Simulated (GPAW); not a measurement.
# one Au atom in a Si chain: current against bias, fitted and tested on a withheld row

System: one Au atom in a Si chain, 10 Si and 1 Au in the cell. Cell as run: a = 9.000, b = 9.000, c = 24.485 Å, angles 90.0, 90.0, 90.0°, 11 atoms. From the study “Conductance along a series: segments of Au in a Si chain”.

Method: GPAW LCAO, PAW setups; Landauer transmission from Green's functions with principal layers (ASE), zero bias; GPAW LCAO, PAW setups; Landauer transmission from Green's functions with principal layers (ASE), zero bias (GPAW 26.7.0). Settings shared by all rows: foreign atoms 1, DZP basis, RPBE, grid spacing 0.2 Å, smearing width 0.1 eV, energies (-2, 2, 0.05) eV, broadening 0.0001 eV, 17 k-points along the leads, period 6.6 Å, temperature 300 K. The geometry was built from estimated bond lengths and not relaxed, so the numbers describe this model structure. The run had no spin polarisation, so a magnetic state, which chains and small molecules with open shells often have, wasn't tested. Spin-orbit coupling is left out, which matters for the heavy atoms here. The currents use the zero-bias T(E) throughout, which holds only while the bias is small against the distance to the nearest feature.

Current through one cell, from the zero-bias transmission. not self-consistent under bias; the bias window is split evenly.

Computed values, one withheld:

| bias (V) | current (μA) |
| --- | --- |
| 0.1 | 10.5 |
| 0.2 | 21.0 |
| 0.5 | ? |
| 1 | 98.4 |
| 1.5 | 137.6 |
| 2 | 170.2 |

Q: Fit the rows given and predict the current at bias = 0.5 V.

**Law.** With a transmission fixed at zero bias and a window split evenly, the current is odd in the bias: the first term is the conductance and the next ones follow the change of the transmission across the window. In symbols, I = c1 V + c3 V³ + c5 V⁵, with current in μA.

**Fit.** Least squares on 5 rows gives c1 = 104.982, c3 = -7.0787 and c5 = 0.52715.

| bias (V) | computed | fit | computed − fit |
| --- | --- | --- | --- |
| 0.1 | 10.5 | 10.49 | 0.01 |
| 0.2 | 21.0 | 20.94 | 0.06 |
| 1 | 98.4 | 98.43 | -0.03 |
| 1.5 | 137.6 | 137.59 | 0.01 |
| 2 | 170.2 | 170.20 | 0.00 |

In this fit the linear term is a conductance of 1.35 G₀ (G₀ = 77.48 μS).

**Prediction.** At bias = 0.5 V the law predicts 51.62 μA. The computed value is 51.7 μA, 0.08 above the prediction (0.1 % of it). The row lies between fitted rows, so this is an interpolation. The miss is 2.5 times the rms residual of the fit, 0.03.

Cost of the run (GPAW, transmission, RPBE, LCAO, Si10Au, 11 atoms, k-mesh 1×1×3, basis dzp, transverse mesh 1×1): 53 s of wall time on 1 thread of Arm Neoverse N1, shared host.

[Hosts, paths, dates, database ids (printed as entryN), source tags and the programs' standing remarks are cut or masked in the printed files.]
